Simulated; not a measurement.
Records of electronic-structure calculations.

### Surface bands of Si(111)-(1x1)-Br, top site, H below

The cell holds 12 atoms: 1 H, 10 Si and 1 Br. Its edges and angles: a = 3.840 Å, b = 3.840 Å, c = 35.134 Å, α = 90.0°, β = 90.0°, γ = 120.0°. Vacuum lies along c.

```
method                                                            : plane-wave DFT, PBE, built-in PAW (and 2 further levels or steps)
program                                                           : unnamed code
settings of one run                                               : cutoff 420 eV, 12×12×1 k-mesh, smearing width 0.05 eV, surface Si(111)-(1x1)-Br, top site, H below
cost                                                              : 5 runs, 7.5 min in all on 4 threads of Intel Xeon Platinum 8488C (Sapphire Rapids), shared host (the runs of this entry)
notes                                                             : The program’s warnings: xc potential rough in thin density. Semilocal functionals give gaps that are too small, and confinement in a thin slab widens them. The in-plane lattice is held at a typed value, so part of the relaxation answers the strain against the functional’s own lattice constant. Image-potential states are missing at this level, since the potential falls off too fast in the vacuum.
ionisation energy, upper face, without spin-orbit coupling        : 5.33 eV
electron affinity, upper face, without spin-orbit coupling        : 4.54 eV
ionisation energy, upper face, with spin-orbit coupling           : 5.28 eV
electron affinity, upper face, with spin-orbit coupling           : 4.53 eV
gap without spin-orbit coupling                                   : 0.791 eV
gap with spin-orbit coupling                                      : 0.751 eV
largest split over 2k that stays linear in k                      : 0.0966 eV Å
surface-weighted level nearest the Fermi level at the zone centre : -2.06 eV
```

2 levels at the symmetry points, from 3 eV under the Fermi level to 2.4 eV over it, pass the bound for weight on the outer layers; the nearest lies at -2.06 eV at Γ. Levels are listed where the outer two layers of both faces together hold 0.3 more of the projected weight than an even spread would give them (0.9 at most); these levels are without spin-orbit coupling; free-electron-like surface states are only partly caught by such projections, and levels that are merely confined by the slab can pass too.

[Logs are printed without paths, hosts, clocks, repeated set-up lines and the standing remarks that a program may print on its own settings, such as how far it seeks lower states.]

[Hosts, paths, dates, database ids (printed as entryN), source tags and the programs' standing remarks are cut or masked in the printed files.]

[Maps of the electrostatic potential energy from the program leave out the sawtooth potential of an applied field or a dipole correction, so their vacuum need not be flat; planar profiles and work functions include it.]
